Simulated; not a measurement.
Entries from a set of simulations; values are calculated unless marked as measured.

```yaml
crystal:
  lattice:
    - [-2.4445, 2.4445, 5.801]
    - [2.4445, -2.4445, 5.801]
    - [2.4445, 2.4445, -5.801]
  atoms:
    - { symbol: Pb, position: [0.75, 0.25, 0.5] }
    - { symbol: Pb, position: [0.25, 0.75, 0.5] }
    - { symbol: La, position: [0.0, 0.0, 0.0] }
    - { symbol: Ge, position: [0.3601, 0.3601, 0.0] }
    - { symbol: Ge, position: [0.6399, 0.6399, 0.0] }
kpoints:
  mp_grid: { grid: [8, 8, 8] }
scf:
  occupations: { method: fermi_dirac, width: 0.05 }
hamiltonian:
  xc: pbe
  pseudopotentials: { kind: paw, paw: { folder: soft_1 } }
relax:
  f_tol: 0.015
  max_steps: 70
  cell: {}
output:
  forces: true
  stress: true
# title: LaGe2Pb2: relaxing a made-up structure
# method: DFT, PBE, plane-wave PAW, files of the set soft_1, scalar-relativistic, no spin, cell and ions relaxed at zero pressure; PAW set soft_1
# program: unnamed code
# settings: cutoff 420 eV, 8×8×8 k-mesh, Fermi-Dirac occupations, smearing width 0.05 eV, PAW set soft 1
# cost: 1 run, 80 s in all on 4 threads of Arm Neoverse V2, shared host (the runs of this entry)
# notes: Spin-orbit coupling is left out, which can matter for elements this heavy.
# space group, relaxed: I4/mmm
# conventional cell: a = 4.547, b = 4.547, c = 13.869 Å; α = 90.0°, β = 90.0°, γ = 90.0°
# volume per atom: 28.67 Å³ (guess 27.73)
```

[Logs are printed without paths, hosts, clocks, repeated set-up lines and the standing remarks that a program may print on its own settings, such as how far it seeks lower states.]

[Hosts, paths, dates, database ids (printed as entryN), source tags and the programs' standing remarks are cut or masked in the printed files.]
